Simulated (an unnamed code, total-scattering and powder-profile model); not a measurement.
**CrFeSiN: what the settings do to G(r)**

Space group P-3m1 (no. 164), a = 2.8114 Å, c = 11.8413 Å.

| site | atom | x | y | z |
| --- | --- | --- | --- | --- |
| 2d | Fe | 1/3 | 2/3 | 0.0893 |
| 2d | Cr | 2/3 | 1/3 | 0.5914 |
| 2d | Si | 2/3 | 1/3 | 0.2450 |
| 1a | N | 0 | 0 | 0 |
| 1b | N | 0 | 0 | 1/2 |

A made-up structure: cell and coordinates come from a PBE relaxation of a made-up starting structure.

G(r) = 4πr[ρ(r) − ρ₀] is calculated in real space: each pair gives a Gaussian of variance (Ui + Uj)(1 − δ₂/r² + Qbroad²r²) and weight bi bj/⟨b⟩², damped by exp(−(Qdamp r)²/2) and cut at Qmax. Base settings: neutron weights, Uiso Fe 0.0042, Cr 0.0038, Si 0.0053, N 0.0058 Å², Qmax 30 Å⁻¹, Qdamp 0.006 Å⁻¹, Qbroad 0.02 Å⁻¹, δ₂ 2.5 Å², r up to 12.0 Å.

Maxima of clear prominence from the shortest distance on (24 at most), r in Å (G in Å⁻²): 1.94 (11.1), 2.80 (9.4), 3.41 (3.9), 3.82 (-1.0), 4.42 (4.7), 4.81 (7.1), 5.15 (0.3), 5.93 (1.4), 6.18 (1.9), 6.53 (5.5), 7.40 (4.9), 8.35 (5.6), 9.17 (3.5), 9.48 (1.2), 9.92 (2.7), 10.85 (4.9), 11.48 (4.1).

Change: Qmax to 12.

Maxima: 1.94 (4.1), 2.73 (7.0), 3.40 (1.6), 4.87 (4.4), 6.00 (1.7), 6.55 (4.1), 7.47 (4.9), 8.36 (5.9), 9.25 (2.9), 10.05 (2.2), 10.85 (4.0), 11.57 (5.6). Against the base, the maximum nearest 1.94 Å goes from 11.1 to 4.1 Å⁻² (shells may merge or split there), the r.m.s. of G beyond 8.4 Å goes from 3.14 to 3.03, the largest change of G is -6.9 Å⁻², at 1.9 Å and the ripple well below the shortest distance goes from 0.08 to 0.61. Qmax sets the resolution: a lower cut widens all peaks alike and adds ripples of period 2π/Qmax.

Change: Qmax removed.

Maxima: 1.94 (12.3), 2.80 (9.4), 3.41 (4.0), 3.81 (-0.9), 4.42 (4.8), 4.82 (7.1), 5.15 (0.2), 5.93 (1.4), 6.17 (1.9), 6.53 (5.6), 7.40 (4.9), 8.36 (5.7), 9.17 (3.5), 9.48 (1.2), 9.92 (2.6), 10.85 (5.0), 11.49 (4.1). Against the base, the maximum nearest 1.94 Å goes from 11.1 to 12.3 Å⁻² (shells may merge or split there), the r.m.s. of G beyond 8.4 Å goes from 3.14 to 3.14, the largest change of G is +1.1 Å⁻², at 1.9 Å and the ripple well below the shortest distance goes from 0.08 to 0.00. Qmax sets the resolution: a lower cut widens all peaks alike and adds ripples of period 2π/Qmax.

Change: Qdamp to 0.005.

Maxima: 1.94 (11.2), 2.80 (9.4), 3.41 (3.9), 3.82 (-1.0), 4.42 (4.7), 4.81 (7.1), 5.15 (0.3), 5.93 (1.4), 6.18 (1.9), 6.53 (5.5), 7.40 (4.9), 8.35 (5.7), 9.17 (3.5), 9.48 (1.2), 9.92 (2.7), 10.85 (4.9), 11.48 (4.1). Against the base, the maximum nearest 1.94 Å goes from 11.1 to 11.2 Å⁻² (shells may merge or split there), the r.m.s. of G beyond 8.4 Å goes from 3.14 to 3.14 and the largest change of G is -0.0 Å⁻², at 11.2 Å. Qdamp scales G by exp(−(Qdamp r)²/2), so it lowers the near peaks least.

Change: δ₂ to 0.

Maxima: 1.94 (6.1), 2.79 (7.7), 3.40 (3.1), 3.81 (-1.1), 4.42 (4.2), 4.81 (6.8), 5.93 (1.2), 6.17 (1.7), 6.53 (5.3), 7.40 (4.8), 8.35 (5.6), 9.17 (3.5), 9.48 (1.1), 9.92 (2.6), 10.85 (4.9), 11.49 (4.1). Against the base, the maximum nearest 1.94 Å goes from 11.1 to 6.1 Å⁻² (shells may merge or split there), the r.m.s. of G beyond 8.4 Å goes from 3.14 to 3.11, the largest change of G is -4.9 Å⁻², at 1.9 Å and the ripple well below the shortest distance goes from 0.08 to 0.01. δ₂ narrows mostly the nearest peaks, as correlated motion does.

**Question.** One more setting was changed from the base, and the maxima became 1.94 (3.0), 2.79 (11.5), 3.41 (-1.1), 3.82 (2.3), 4.78 (14.4), 5.62 (-1.2), 6.18 (10.6), 6.79 (5.0), 7.37 (11.0), 8.37 (15.6), 8.79 (-1.1), 9.24 (9.0), 10.10 (3.7), 10.47 (-0.7), 10.84 (14.8), 11.53 (6.0), 11.88 (-1.8). Which, and how?

Against the base, the maximum nearest 1.94 Å goes from 11.1 to 3.0 Å⁻² (shells may merge or split there), the r.m.s. of G beyond 8.4 Å goes from 3.14 to 5.43, the largest change of G is +9.8 Å⁻², at 10.8 Å and the ripple well below the shortest distance goes from 0.08 to 0.04. The change: the radiation to x-rays. Distances stay, weights change with bi bj.

Measured cost of a run of the study that this comes from (unnamed code, cell relaxation, PBE, spin-polarised, CrFeSiN, 8 atoms, k-mesh 11×11×3, cutoff 420 eV): 86 s on 4 threads of Intel Xeon Platinum 8581C at 2.10GHz (Emerald Rapids), shared host.

[A formula made up here can match a known compound.]
